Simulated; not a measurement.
# A defect in a wire: GaP wire along [110], 2 atoms a period, H-terminated, O placed on top of one P, part 2 of 4

Wanted: the relaxed defect and the transmission past it, beside the channels of the perfect wire.

DFT PBE, plane waves, PAW; relaxation of a wire's period (the session's first sound run).

So far. Step 2 (The relaxed wire): The cell's length comes to 3.966 Å with spin left out.

### Step 3. The perfect wire

This step: DFT PBE, plane waves, PAW; channels and complex bands of a perfect wire.

At the relaxed period the Bloch states of the perfect wire are found at each energy: those that move forward count the open channels, and those that decay describe how a disturbance dies away inside the wire itself. An energy step of 0.035 eV is under the 0.039 eV that the program asks for its thermal average at 300 K.

input.yaml

```yaml
crystal:
  lattice:
    - [9.915, 0.0, 0.0]
    - [0.0, 9.38, 0.0]
    - [0.0, 0.0, 3.9661700901]
  atoms:
    - { symbol: H, position: [0.352263935, 0.353035414, 0.0] }
    - { symbol: Ga, position: [0.425829113, 0.5, 0.0] }
    - { symbol: P, position: [0.564082276, 0.5, 0.5] }
    - { symbol: H, position: [0.657196683, 0.38514688, 0.5] }
    - { symbol: H, position: [0.657196683, 0.61485312, 0.5] }
    - { symbol: H, position: [0.352263935, 0.646964586, 0.0] }
kpoints:
  mp_grid: { grid: [1, 1, 21] }
scf:
  occupations: { method: fermi_dirac, width: 0.05 }
hamiltonian:
  xc: pbe
output:
  transmission:
    e_range: [-1.26, 1.26]
    de: 0.035
    kmesh: [1, 1]
    reduced_basis: true
    leads: [[0, 0]]
basis:
  ecutwfc: "350 eV"
```

Command:

```sh
> dft run input.yaml --threads 4 --pin off --max-ram 16384MiB --backend cpu --events-out ev --progress --plain --runs-dir out
```

Numbers of over 12 decimals in the logs are rounded to 6 here.

What it wrote:

```text
Warning: basis.ecutwfc = 350 eV is below the records' recommended 420 eV, and the density's cutoff is lower with it unless basis.ecutrho_ratio is high enough to keep the records' density cutoff: compare with a run at a higher cutoff
[...]
Crystal: 6 atoms, lattice volume = 368.865 Å³
Basis set: ecut = 350 eV, 5467 PW (Γ)
Bands: 17, of which v1, the nominal top of the filled ones, is band 11 counted from 1 (10 counted from 0)
Symmetry: 4 space group operations
[...]
k-points: 11 of 21
[...]
SCF iter   1: F=—  HF=-4602.122504 eV  |F-HF|=—  |Δ(HF+E_count)|=         —  Δρ=1.87e-3  dr2=3.92e-2  ethr=1.77e-3  ⟨swp⟩=7.2  Hψ=1287  notcnv=0
[...]
SCF iter   7: F=-4602.119298 eV  HF=-4602.119298 eV  |F-HF|=2.50e-8  |Δ(HF+E_count)|=   4.07e-7  Δρ=1.76e-6  dr2=7.76e-9  ethr=4.55e-10  ⟨swp⟩=10.9  Hψ=844  notcnv=0
SCF 1 converged in 7 iterations: F = -4602.119298 eV  dr2 = 7.76e-9
[...]
transmission: 5 of 30 steps passed
transmission: 10 of 30 steps passed
[...]
transmission: 30 of 30 steps passed
Second SCF, for the conductance: iteration 1, dr2 1.054e-8 eV
Second SCF, for the conductance: iteration 2, dr2 1.067e-8 eV
Second SCF, for the conductance: iteration 3, dr2 1.925e-9 eV
transmission: 5 of 30 steps passed
transmission: 10 of 30 steps passed
[...]
transmission: 30 of 30 steps passed
SCF converged after 7 iterations
Free energy (F): -4602.119298 eV
[...]
Internal energy: -4602.119298 eV  (E = F + TS)
E sigma→0 (E₀):  -4602.119298 eV
Fermi energy:    -2.670140 eV
[...]
--- Band table (eV; the first three rows and the last of 11) ---
  k-point 0: bands = [... 7 lower, -8.8723, -5.7868, -5.7614, -4.6810, -0.6727, 0.2919, 0.6403, 0.9900, ... 2 higher]
  k-point 1: bands = [... 7 lower, -8.8670, -5.8157, -5.7576, -4.7548, -0.5340, 0.2975, 0.6461, 0.9986, ... 2 higher]
  k-point 2: bands = [... 7 lower, -8.8514, -5.9128, -5.7467, -4.9288, -0.1590, 0.3096, 0.6617, 1.0234, ... 2 higher]
  k-point 10: bands = [... 7 lower, -8.6173, -7.5068, -5.5995, -5.5941, 0.4751, 0.6002, 0.9347, 1.8760, ... 2 higher]
--- Transmission ---
  basis      : 683 plane waves across, 5 finite elements along
  points     : 1, standing for a mesh of 1 x 1
  filling    : by a second SCF (3 iterations) under fermi_dirac of width 0.025852 eV on a mesh of 1 x 1 x 43, whose Fermi level is -2.672854 eV
  energies   : 73 from -1.260000 to 1.260000 eV about the Fermi level, 0.035000 eV apart; the leads are filled to 0.000000 eV, and channels, transmission and decay are at 0.000000 eV
  crystal 0  : H4Ga1P1, at the sites [0, 0], period 3.9662 Å: whole cells are its period
    offset         : up to 0.0000 Å between an atom of the period and one for which it stands
    channels       : 0.000000e0 a spin
    conductance    : none, crystal 0 has no channel at the energies, or these end too early or step too widely for 300 K: set another output.transmission.e_range or a lower de, or, where they end at an eighth of basis.ecutwfc, a higher one
    slowest decay  : 0.2148 /Å at (0.0000, 0.0000)
```

Run time: 68 s. Hardware: 4 threads of Arm Neoverse V1, shared host; peak memory 0.73 GiB.

Numbers from this step:

* channels at the energy nearest the Fermi level, one spin: 0
* slowest decay in the lead at the energy nearest the Fermi level: 0.2148 Å⁻¹
* band gap: 4.008 eV

The open channels of the lead, one spin stays at 0 for energy from -1.26 to 1.26 eV.

The slowest values at each energy, most degenerate partners merged, listed up to 1.5 1/Å. Table of Im kz of the slowest decaying states by energy, zero at the Fermi level:

```
energy (eV)  decay 1 (Å⁻¹)  decay 2 (Å⁻¹)  decay 3 (Å⁻¹)  decay 4 (Å⁻¹)
      -1.26          0.185          0.599          0.738           1.11
      -1.16          0.192          0.599          0.739           1.09
      -1.05          0.198          0.599          0.740           1.08
      -0.94          0.203          0.598          0.740           1.07
      -0.84          0.207          0.596          0.739           1.06
      -0.77          0.209          0.595          0.739           1.05
      -0.67          0.212          0.592          0.738           1.03
      -0.56          0.214          0.589          0.736           1.02
      -0.46          0.215          0.586          0.734           1.01
      -0.35          0.216          0.582          0.732          0.991
      -0.24          0.216          0.578          0.729          0.977
      -0.14          0.216          0.573          0.726          0.962
      -0.04          0.215          0.568          0.723          0.948
       0.00          0.215          0.566          0.722          0.943
       0.04          0.214          0.564          0.720          0.937
       0.14          0.213          0.558          0.716          0.922
       0.24          0.210          0.552          0.712          0.907
       0.35          0.208          0.546          0.708          0.891
       0.46          0.204          0.539          0.703          0.875
       0.56          0.201          0.531          0.698          0.858
       0.67          0.196          0.523          0.692          0.841
       0.77          0.191          0.515          0.686          0.824
       0.84          0.187          0.509          0.682          0.812
       0.94          0.181          0.500          0.676          0.795
       1.05          0.174          0.491          0.669          0.776
       1.16          0.167          0.480          0.662          0.757
       1.26          0.158          0.470          0.655          0.738
```

By hand: a barrier of this wire, of length L, would pass T ∝ exp(−2κL) at this energy; with κ = 0.215 Å⁻¹ one decade takes ln 10 / (2κ) = 5.36 Å.

At the computed energy nearest the Fermi level there are 0 channels a spin; the gap is 4.01 eV.

(Part 2 of 4 ends here.)

[Logs are printed without paths, hosts, clocks, repeated set-up lines and the standing remarks that a program may print on its own settings, such as how far it seeks lower states.]

[Hosts, paths, dates, database ids (printed as entryN), source tags and the programs' standing remarks are cut or masked in the printed files.]
